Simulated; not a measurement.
**Simulated STM of Ni monolayer on Ta(100), started antiferromagnetic**

Wanted: filled- and empty-state images of Ni monolayer on Ta(100), started antiferromagnetic.

Program: an electronic-structure code. Level of theory: plane-wave DFT, PBE, built-in PAW, in the first sound run; inputs show where later runs differ. Results are calculated unless marked as measured.

## Step 1: The structure

The cell holds 12 atoms: 10 Ta and 2 Ni. Cell: a = 4.681 Å, b = 4.681 Å, c = 25.006 Å, α = 90.0°, β = 90.0°, γ = 90.0°. Vacuum lies along c.

## Step 2: Relaxation

The structure is relaxed first, because levels and dipoles at a surface follow the positions of the outer atoms.

The input, input.yaml:

```yaml
crystal:
  lattice:
    - [4.6810468915, 0.0, 0.0]
    - [0.0, 4.6810468915, 0.0]
    - [0.0, 0.0, 25.0063058824]
  atoms:
    - { symbol: Ta, position: [0.0, 0.5, 0.3399142616] }
    - { symbol: Ta, position: [0.5, 0.0, 0.3399142616] }
    - { symbol: Ta, position: [0.0, 0.0, 0.4060975679] }
    - { symbol: Ta, position: [0.5, 0.5, 0.4060975679] }
    - { symbol: Ta, position: [0.0, 0.5, 0.4722808741] }
    - { symbol: Ta, position: [0.5, 0.0, 0.4722808741] }
    - { symbol: Ta, position: [0.0, 0.0, 0.5384641803] }
    - { symbol: Ta, position: [0.5, 0.5, 0.5384641803] }
    - { symbol: Ta, position: [0.0, 0.5, 0.6046474866] }
    - { symbol: Ta, position: [0.5, 0.0, 0.6046474866] }
    - { symbol: Ni, position: [0.0, 0.0, 0.6600857384], spin: 3.0 }
    - { symbol: Ni, position: [0.5, 0.5, 0.6600857384], spin: -3.0 }
magnetization:
  spin_polarized: true
kpoints:
  mp_grid: { grid: [6, 6, 1] }
hamiltonian:
  xc: pbe
scf:
  occupations: { method: fermi_dirac, width: 0.1 }
  convergence: { dr2_threshold: 1.0e-08 }
efield:
  axis: 3
  dipole_correction: true
  ramp_position: 0.97
  ramp_width: 0.06
relax:
  f_tol: 0.015
  max_steps: 90
  constraints: [{ sites: [0, 1, 2, 3] }]
output:
  write_potential: true
  write_density: true
  volumetric_format: npy
```

On the command line:

```sh
dft run input.yaml --threads 4 --pin off --max-ram 6144MiB --backend cpu --events-out ev --progress --plain --runs-dir out
```

Numbers of over 12 decimals in the logs are rounded to 6 here.

The program printed:

```text
Warning: where an SCF of this run starts from atoms to list the orders of its open shells, Ni (site 10, from 0) starts with 2.00 μB on its 3d shell, in the place of the 3.00 μB that the deck gives it: its open shells can hold no more by Hund's first rule. To start from spheres of the given moment, type scf.initial_density.shell_occupations: []
Warning: where an SCF of this run starts from atoms to list the orders of its open shells, Ni (site 11, from 0) starts with -2.00 μB on its 3d shell, in the place of the -3.00 μB that the deck gives it: its open shells can hold no more by Hund's first rule. To start from spheres of the given moment, type scf.initial_density.shell_occupations: []
Engine: dft, x86_64-unknown-linux-gnu
Pseudopotentials: kind: paw
Pseudopotential: Ta, paw, valence charge 13, recommended cutoff 420 eV (normal), Ta.paw
Pseudopotential: Ni, paw, valence charge 18, recommended cutoff 420 eV (normal), Ni.paw
Functional definition: PBE
  parameter kappa = 0.804
  parameter beta = 0.066725
  exchange = pbe_x(kappa = kappa, mu = beta*pi^2/3)
  correlation = pbe_c(beta = beta)
Crystal: 12 atoms, lattice volume = 547.943 Å³
Basis set: ecut = 420 eV, 10715 PW (Γ), exchange–correlation on 64×64×360 points (8 copies of the dense FFT grid, shifted against one another)
Bands: 104, of which v1, the nominal top of the filled ones, is band 83 counted from 1 (82 counted from 0)
Symmetry: 8 space group operations
k-points: 10 of 36
Non-local potential: Ta, projectors of the file, l = 0: 3, l = 1: 2, l = 2: 2, l = 3: 1
Non-local potential: Ni, projectors of the file, l = 0: 3, l = 1: 2, l = 2: 3, l = 3: 1
PAW form: soft (Blöchl's): semilocal exchange-correlation on the pseudo side does not see the compensation charge
PAW one-centre angular grid: Ta, 590 points (default); XC on 64 Gauss nodes
PAW one-centre angular grid: Ni, 590 points (default); XC on 64 Gauss nodes
Initial density: superposition of atomic densities (neutral atoms: chi_scale 0, normalization atom)
Starting moments: Σ|m| = 6 μB on 2 of 12 sites
Initial wavefunctions: pseudopotential atomic-orbital guess
Functional: x = pbe(κ = 0.804, μ = 0.219515), c = pbe(β = 0.066725)
SCF iter   1: F=—  HF=-111002.465792 eV  |F-HF|=—  |Δ(HF+E_count)|=         —  Δρ=2.48e-2 (↑2.48e-2 ↓2.48e-2)  dr2=1.33e2  dr2_m=7.26e-1  M=-0.000 μB ∫|m|=3.342 μB  β_m=0.30  ethr=3.10e-3  p=-0.000 e·Å  D=-9.05e-7 V/Å  ΔV_dip=0.00 eV  dr2_dipole=1.09e0  V_vac-E_F(+/−)=7.20/7.20 eV  ⟨swp⟩=9.1  Hψ=9799  notcnv=0  defer=14
Mixer restart at iter 1: flushing history
efield: sawtooth ramp at fractional position 0.9700 (set: `efield.ramp_position`, or a place that a band, a saddle search or an elastic batch's reference lends), width 0.0600; the density the first Hamiltonian is built on has a dipole p = -0.000 e·Å; the dipole correction subtracts the counter field D = -9.05e-7 V/Å, which shifts the + side's vacuum level by +0.00 eV against the − side's; the planar-averaged density in the ramp window peaks in size at 6.5e-6 e/Å³
preconditioner: auto → LDOS  [metal: Δε(μ)=0.160 eV  Ē_g=4.650 eV  σ=0.100 eV  W_gap=0.34  n_scr=112 (ndim 8)  ℏωp=13.3 eV  f_vac=0.534  D(μ)=7.46/eV (n_scr^D=40)]
spin=Collinear: LDOS preconditioning applied to the charge; magnetization (m = ρ↑ − ρ↓) channel mixes plain (no charge-response kernel on spin).
SCF iter   2: F=—  HF=-110995.355764 eV  |F-HF|=—  |Δ(HF+E_count)|=    7.11e0  Δρ=1.70e-2 (↑1.70e-2 ↓1.70e-2)  dr2=2.01e1  dr2_m=7.32e-1  M=-0.000 μB ∫|m|=3.179 μB  β_m=0.37  ethr=3.10e-3  p=-0.303 e·Å  D=-1.00e-1 V/Å  ΔV_dip=2.50 eV  dr2_dipole=3.60e0  V_vac-E_F(+/−)=6.36/3.86 eV  ⟨swp⟩=4.9  Hψ=4746  notcnv=0  defer=46
density mixer auto → msr1: a metal under ldos (density of states about μ 2.00 of a free-electron gas's, 112 screened modes)
SCF iter   3: F=—  HF=-110995.088291 eV  |F-HF|=—  |Δ(HF+E_count)|=   2.67e-1  Δρ=1.42e-2 (↑1.42e-2 ↓1.42e-2)  dr2=9.98e0  dr2_m=7.82e-1  M=-0.000 μB ∫|m|=2.832 μB  β_m=0.63  ethr=3.10e-3  p=-0.319 e·Å  D=-1.05e-1 V/Å  ΔV_dip=2.64 eV  dr2_dipole=7.11e0  V_vac-E_F(+/−)=5.61/2.97 eV  ⟨swp⟩=4.7  Hψ=3796  notcnv=0  defer=46
SCF iter   4: F=—  HF=-110996.255271 eV  |F-HF|=—  |Δ(HF+E_count)|=    1.17e0  Δρ=1.10e-2 (↑1.10e-2 ↓1.10e-2)  dr2=1.13e1  dr2_m=2.95e-1  M=-0.000 μB ∫|m|=2.156 μB  β_m=0.66  ethr=3.10e-3  p=0.011 e·Å  D=3.60e-3 V/Å  ΔV_dip=-0.09 eV  dr2_dipole=2.51e0  V_vac-E_F(+/−)=5.03/5.12 eV  ⟨swp⟩=4.9  Hψ=3958  notcnv=0  defer=34
SCF iter   5: F=—  HF=-110996.096884 eV  |F-HF|=—  |Δ(HF+E_count)|=   1.58e-1  Δρ=8.79e-3 (↑8.79e-3 ↓8.79e-3)  dr2=4.93e0  dr2_m=2.03e-1  M=-0.000 μB ∫|m|=1.596 μB  β_m=0.60  ethr=3.10e-3  p=-0.007 e·Å  D=-2.18e-3 V/Å  ΔV_dip=0.05 eV  dr2_dipole=4.64e-1  V_vac-E_F(+/−)=4.76/4.70 eV  ⟨swp⟩=2.5  Hψ=2924  notcnv=0  defer=30
SCF iter   6: F=—  HF=-110996.352424 eV  |F-HF|=—  |Δ(HF+E_count)|=   2.56e-1  Δρ=1.06e-2 (↑1.06e-2 ↓1.06e-2)  dr2=2.36e0  dr2_m=2.36e-2  M=-0.000 μB ∫|m|=0.918 μB  β_m=0.50  ethr=2.97e-3  p=-0.047 e·Å  D=-1.55e-2 V/Å  ΔV_dip=0.39 eV  dr2_dipole=1.42e-1  V_vac-E_F(+/−)=4.09/3.70 eV  ⟨swp⟩=5.1  Hψ=3356  notcnv=0  defer=38
SCF iter   7: F=—  HF=-110996.116135 eV  |F-HF|=—  |Δ(HF+E_count)|=         —  Δρ=5.10e-3 (↑5.10e-3 ↓5.09e-3)  dr2=1.08e0  dr2_m=3.87e-2  M=-0.000 μB ∫|m|=0.446 μB  β_m=0.50  ethr=1.42e-3  p=-0.044 e·Å  D=-1.44e-2 V/Å  ΔV_dip=0.36 eV  dr2_dipole=1.78e-1  V_vac-E_F(+/−)=4.11/3.75 eV  ⟨swp⟩=2.6  Hψ=3009  notcnv=0  defer=36
SCF iter   8: F=—  HF=-110996.073722 eV  |F-HF|=—  |Δ(HF+E_count)|=   4.24e-2  Δρ=2.55e-3 (↑2.54e-3 ↓2.55e-3)  dr2=5.18e-1  dr2_m=1.15e-3  M=-0.000 μB ∫|m|=0.228 μB  β_m=0.65  ethr=6.53e-4  p=-0.035 e·Å  D=-1.16e-2 V/Å  ΔV_dip=0.29 eV  dr2_dipole=1.07e-1  V_vac-E_F(+/−)=4.13/3.84 eV  ⟨swp⟩=1.8  Hψ=2146  notcnv=0  defer=38
SCF iter   9: F=—  HF=-110996.074639 eV  |F-HF|=—  |Δ(HF+E_count)|=   9.18e-4  Δρ=1.56e-3 (↑1.53e-3 ↓1.56e-3)  dr2=1.05e-1  dr2_m=1.06e-2  M=0.000 μB ∫|m|=0.211 μB  β_m=0.71  ethr=3.12e-4  p=-0.022 e·Å  D=-7.10e-3 V/Å  ΔV_dip=0.18 eV  dr2_dipole=5.81e-2  V_vac-E_F(+/−)=4.29/4.12 eV  ⟨swp⟩=2.5  Hψ=2989  notcnv=0  defer=38
SCF iter  10: F=—  HF=-110996.073100 eV  |F-HF|=—  |Δ(HF+E_count)|=   1.54e-3  Δρ=8.15e-4 (↑8.15e-4 ↓7.96e-4)  dr2=4.08e-3  dr2_m=2.99e-3  M=-0.000 μB ∫|m|=0.103 μB  β_m=0.64  ethr=6.32e-5  p=-0.047 e·Å  D=-1.55e-2 V/Å  ΔV_dip=0.39 eV  dr2_dipole=8.29e-5  V_vac-E_F(+/−)=4.36/3.97 eV  ⟨swp⟩=2.1  Hψ=2628  notcnv=0  defer=32
[...]
SCF iter   5: F=—  HF=-110996.338825 eV  |F-HF|=—  |Δ(HF+E_count)|=   1.43e-4  Δρ=1.55e-4 (↑1.55e-4 ↓1.55e-4)  dr2=2.03e-4  dr2_m=6.99e-5  M=-0.000 μB ∫|m|=0.015 μB  β_m=0.84  ethr=3.86e-7  p=-0.076 e·Å  D=-2.52e-2 V/Å  ΔV_dip=0.63 eV  dr2_dipole=3.76e-6  V_vac-E_F(+/−)=4.60/3.97 eV  ⟨swp⟩=2.0  Hψ=3602  notcnv=0  defer=20
SCF iter   6: F=—  HF=-110996.338864 eV  |F-HF|=—  |Δ(HF+E_count)|=   3.92e-5  Δρ=7.59e-5 (↑7.59e-5 ↓7.59e-5)  dr2=5.58e-5  dr2_m=1.62e-5  M=-0.000 μB ∫|m|=0.007 μB  β_m=0.92  ethr=1.22e-7  p=-0.076 e·Å  D=-2.51e-2 V/Å  ΔV_dip=0.63 eV  dr2_dipole=7.02e-6  V_vac-E_F(+/−)=4.60/3.97 eV  ⟨swp⟩=2.1  Hψ=3688  notcnv=0  defer=20
SCF iter   7: F=—  HF=-110996.338877 eV  |F-HF|=—  |Δ(HF+E_count)|=   1.28e-5  Δρ=1.59e-5 (↑1.59e-5 ↓1.59e-5)  dr2=3.11e-6  dr2_m=9.97e-7  M=0.000 μB ∫|m|=0.002 μB  β_m=0.94  ethr=3.36e-8  p=-0.076 e·Å  D=-2.50e-2 V/Å  ΔV_dip=0.62 eV  dr2_dipole=2.69e-10  V_vac-E_F(+/−)=4.60/3.97 eV  ⟨swp⟩=3.4  Hψ=4243  notcnv=0  defer=20
SCF iter   8: F=—  HF=-110996.338879 eV  |F-HF|=—  |Δ(HF+E_count)|=   2.39e-6  Δρ=9.78e-6 (↑9.77e-6 ↓9.78e-6)  dr2=2.44e-6  dr2_m=1.13e-7  M=-0.000 μB ∫|m|=0.001 μB  β_m=0.85  ethr=1.87e-9  p=-0.076 e·Å  D=-2.50e-2 V/Å  ΔV_dip=0.62 eV  dr2_dipole=5.20e-7  V_vac-E_F(+/−)=4.60/3.97 eV  ⟨swp⟩=2.4  Hψ=3644  notcnv=0  defer=19
SCF iter   9: F=—  HF=-110996.338879 eV  |F-HF|=—  |Δ(HF+E_count)|=   1.37e-7  Δρ=2.27e-6 (↑2.27e-6 ↓2.22e-6)  dr2=2.04e-7  dr2_m=4.74e-9  M=-0.000 μB ∫|m|=0.000 μB  β_m=0.77  ethr=1.47e-9  p=-0.076 e·Å  D=-2.50e-2 V/Å  ΔV_dip=0.62 eV  dr2_dipole=3.95e-8  V_vac-E_F(+/−)=4.60/3.97 eV  ⟨swp⟩=2.3  Hψ=3129  notcnv=0  defer=18
SCF iter  10: F=—  HF=-110996.338879 eV  |F-HF|=—  |Δ(HF+E_count)|=   1.48e-8  Δρ=4.32e-7 (↑4.00e-7 ↓4.32e-7)  dr2=4.31e-9  dr2_m=4.05e-10  M=-0.000 μB ∫|m|=0.000 μB  β_m=0.81  ethr=1.23e-10  p=-0.076 e·Å  D=-2.50e-2 V/Å  ΔV_dip=0.62 eV  dr2_dipole=1.01e-9  V_vac-E_F(+/−)=4.60/3.97 eV  ⟨swp⟩=2.0  Hψ=2981  notcnv=0  defer=18
SCF iter  11: F=-110996.338879 eV  HF=-110996.338879 eV  |F-HF|=5.82e-10  |Δ(HF+E_count)|=   2.14e-9  Δρ=2.32e-7 (↑2.32e-7 ↓2.16e-7)  dr2=1.13e-9  dr2_m=5.72e-11  M=-0.000 μB ∫|m|=0.000 μB  ethr=2.59e-12  p=-0.076 e·Å  D=-2.50e-2 V/Å  ΔV_dip=0.62 eV  dr2_dipole=1.04e-10  V_vac-E_F(+/−)=4.60/3.97 eV  ⟨swp⟩=6.8  Hψ=13401  notcnv=0
the starting moments were not kept: the SCF closed with an absolute magnetisation of 4.4e-5 μB, where they sum to 6 μB in size (2 sites). That is at most 0.1 of that sum. Measured as dr2_m measures the in/out step, that magnetisation stands 8.5e-11 eV from none, at or under the dr2_threshold of 1.0e-8 eV: it is no larger than a step whose dr2_m would equal this threshold.
SCF 4 converged in 11 iterations: F = -110996.338879 eV  dr2 = 1.13e-9
relax step   4: F+E_penalty+E_count = -110996.33887906 eV  Δ(F+E_penalty+E_count) = -1.535e-2 eV  max|allowed force component| = 1.194e-2 eV/Å  Δτ_max = 0.0669 Å  (11 SCF iters, accepted)
NSCF: frozen V_eff on 10 k-points
the band table was solved once a step of the walk had ended and its energy, with any forces and stress, was formed, with the checks that follow a solve (10575 applications of the Hamiltonian). They found nothing against the state; the energy, forces and stress were not computed again (output.eigenvalues in the input reference)
WARN: The output density's exchange-correlation potential varies sharply where the density is thin. Do not read a vacuum level from v_tot or v_xc, or from such a field of the output density. On a cell that repeats whose density bears no net charge and no dipole along the vacuum's axis use v_es (v_loc + v_h of the components); under efield.dipole_correction with no amplitude use v_es + v_field, which holds any externa [...]
SCF converged after 11 iterations
Magnetization: -0.0000 μB (83.0000 up, 83.0000 down)
Absolute magnetization: 0.0000 μB (∫|ρ↑−ρ↓|, with the PAW one-centre terms)
Spin contamination: 0.0000 ħ² per cell (⟨S²⟩ above its minimum at these occupations)
Per-site moments (μB) at R_I (Å): [(-1.0487205180007416e-8, 1.182449), (-1.048720538031517e-8, 1.182449), (7.386345199159159e-7, 1.177031), (-7.318023630915663e-7, 1.177031), (1.3790800188353579e-9, 1.177031), (1.3790798672824668e-9, 1.177031), (8.508597668868771e-6, 1.162922), (-8.512995083038403e-6, 1.162922), (-1.2998062754957615e-8, 1.077708), (-1.2998062911478883e-8, 1.077708), (1.7577203701267258e-6, 1.077708), (-1.7797794356871959e-6, 1.077708)]
Free energy (F): -110996.338879 eV
Harris-Foulkes:  -110996.338879 eV  (|F-HF|=5.82e-10)
Internal energy: -110995.872300 eV  (E = F + TS)
E sigma→0 (E₀):  -110996.105589 eV
Entropy (-TS):   -0.466579 eV (-38.882 meV/atom)
Fermi energy:    4.392297 eV
Dipole field:    D = -0.024975 V/Å  (p = -0.075627 e·Å, saw-weighted, corrected)
Work function:   Φ+ = 4.5970 eV   Φ− = 3.9725 eV
Levels:          The Fermi level and band energies are counted from a zero that moves with the ramp; work functions are not
--- Per-component energies (eV) ---
  E_band       = -3995.465368
  E_kinetic    = 4205.582287
  E_local      = -192568.692409  (includes V_loc(G=0)·N_el)
  E_nonlocal   = 1424.868853
  E_hartree    = 93687.656176
  E_xc         = -2341.282485
  E_vxc        = -2241.636201  (∫ρ·V_xc dr)
  E_paw        = -87231.337893  (= ΣΔE_a)
  E_vpaw       = -2192.057700  (= ΣTr[D̂ρ^β])
  E_aug_tail   = 0.002443  (compensation charges beyond the density's cutoff)
  E_efield     = 0.000944  (sawtooth field / dipole correction)
  E_vefield    = 1.154682  (∫n·V_field dr)
  E_ewald      = 71827.329784
  E_smearing   = -0.466579  (= −TS)
  E_closure    = -0.000000  (closes the sum)
  Σ components = -110996.338879   (vs F -110996.338879, Δ=0.00e0)
--- Forces (eV/Å), atoms counted from 1 ---
  atom   1  Ta    -0.00000000     0.00000000     1.27528061
  atom   2  Ta    -0.00000000     0.00000000     1.27528061
  atom   3  Ta     0.00000000     0.00000000    -1.28653294
  atom   4  Ta     0.00000000     0.00000000    -1.28653386
  atom   5  Ta    -0.00000000     0.00000000    -0.01185050
  atom   6  Ta    -0.00000000     0.00000000    -0.01185050
  atom   7  Ta     0.00000000     0.00000000     0.00768017
  atom   8  Ta     0.00000000     0.00000000     0.00768344
  atom   9  Ta    -0.00000000     0.00000000     0.01193840
  atom  10  Ta    -0.00000000     0.00000000     0.01193840
  atom  11  Ni    -0.00000000     0.00000000     0.00346622
  atom  12  Ni     0.00000000     0.00000000     0.00347420
  max |Σ_I F_I| component: 2.58e-5 eV/Å
--- Band table (eV; the first three rows and the last of 20) ---
  k-point 0 ↑: bands = [... 79 lower, 4.2164, 4.2892, 4.8620, 4.8620, 4.8751, 4.8751, 5.2418, 5.3961, ... 17 higher]
  k-point 1 ↑: bands = [... 79 lower, 4.0946, 4.1377, 4.4908, 4.5487, 4.7824, 4.8441, 4.8818, 5.1369, ... 17 higher]
  k-point 2 ↑: bands = [... 79 lower, 3.6522, 3.9242, 3.9528, 4.0862, 4.3750, 4.3956, 4.7474, 4.7694, ... 17 higher]
  k-point 9 ↓: bands = [... 79 lower, 4.2635, 4.2746, 4.2746, 4.5537, 4.5537, 4.6049, 4.6049, 5.1576, ... 17 higher]
--- Relaxed structure (4 steps of the walk, 4 accepted, 0 SCFs on fresh bases) ---
  F+E_penalty+E_count = -110996.33887906 eV   max|allowed force component| = 1.194e-2 eV/Å
  atoms:
    - { symbol: Ta, position: [0.0, 0.5, 0.3399142616] }
    - { symbol: Ta, position: [0.5, 0.0, 0.3399142616] }
    - { symbol: Ta, position: [0.0, 0.0, 0.4060975679] }
    - { symbol: Ta, position: [0.5, 0.5, 0.4060975679] }
    - { symbol: Ta, position: [0, 0.5, 0.471367] }
    - { symbol: Ta, position: [0.5, 0.0, 0.471367] }
    - { symbol: Ta, position: [0, 0.0, 0.538764] }
    - { symbol: Ta, position: [0.5, 0.5, 0.538764] }
    - { symbol: Ta, position: [0, 0.5, 0.605078] }
    - { symbol: Ta, position: [0.5, 0.0, 0.605078] }
    - { symbol: Ni, position: [0, 0.0, 0.651503] }
    - { symbol: Ni, position: [0.5, 0.5, 0.651503] }
```

Wall time 55 s (4 threads of AMD EPYC 9R45, shared host); peak memory 1.9 GiB.

Relaxation path:

| step | energy less that of the first step (eV) | largest force component (eV/Å) |
| --- | --- | --- |
| 1 | 0.0000 | 1.0943 |
| 2 | -0.1852 | 0.8664 |
| 3 | -0.2506 | 0.1848 |
| 4 | -0.2659 | 0.0119 |

The run keeps the 8 symmetry operations that it works with, so distortions that break them were not tested.

The atoms that moved most (Å):

| atom | dx | dy | dz | length |
| --- | --- | --- | --- | --- |
| Ni11 | 0.000 | 0.000 | -0.215 | 0.215 |
| Ni12 | 0.000 | 0.000 | -0.215 | 0.215 |
| Ta6 | 0.000 | 0.000 | -0.023 | 0.023 |
| Ta5 | 0.000 | 0.000 | -0.023 | 0.023 |
| Ta9 | 0.000 | 0.000 | 0.011 | 0.011 |
| Ta10 | 0.000 | 0.000 | 0.011 | 0.011 |
| Ta7 | 0.000 | 0.000 | 0.007 | 0.007 |
| Ta8 | 0.000 | 0.000 | 0.007 | 0.007 |

Final coordinates:

```cif
data_structure
_symmetry_space_group_name_H-M 'P 1'
_symmetry_Int_Tables_number 1
_cell_length_a 4.6810
_cell_length_b 4.6810
_cell_length_c 25.0063
_cell_angle_alpha 90.000
_cell_angle_beta 90.000
_cell_angle_gamma 90.000
_cell_volume 547.94
loop_
_atom_site_label
_atom_site_type_symbol
_atom_site_fract_x
_atom_site_fract_y
_atom_site_fract_z
_atom_site_occupancy
Ta1 Ta 0.00000 0.50000 0.33991 1
Ta2 Ta 0.50000 0.00000 0.33991 1
Ta3 Ta 0.00000 0.00000 0.40610 1
Ta4 Ta 0.50000 0.50000 0.40610 1
Ta5 Ta 0.00000 0.50000 0.47137 1
Ta6 Ta 0.50000 0.00000 0.47137 1
Ta7 Ta 0.00000 0.00000 0.53876 1
Ta8 Ta 0.50000 0.50000 0.53876 1
Ta9 Ta 0.00000 0.50000 0.60508 1
Ta10 Ta 0.50000 0.00000 0.60508 1
Ni11 Ni 0.00000 0.00000 0.65150 1
Ni12 Ni 0.50000 0.50000 0.65150 1
```

Numbers from this step:

```yaml
energy_at_zero_smearing: -110996.1056 eV
work_function_upper_face: 4.597 eV
work_function_lower_face: 3.972 eV
dipole_along_the_normal: -0.07563 e·Å
step_between_the_vacuum_levels: 0.6245 eV
```

The relaxation took 4 steps and lowered the energy by 0.27 eV; the largest force on the free atoms ends at 0.012 eV/Å.

The work function of the upper face is 4.60 eV.

(Part 1 of 3 ends here.)

[Logs are printed without paths, hosts, clocks, repeated set-up lines and the standing remarks that a program may print on its own settings, such as how far it seeks lower states.]

[Hosts, paths, dates, database ids (printed as entryN), source tags and the programs' standing remarks are cut or masked in the printed files.]
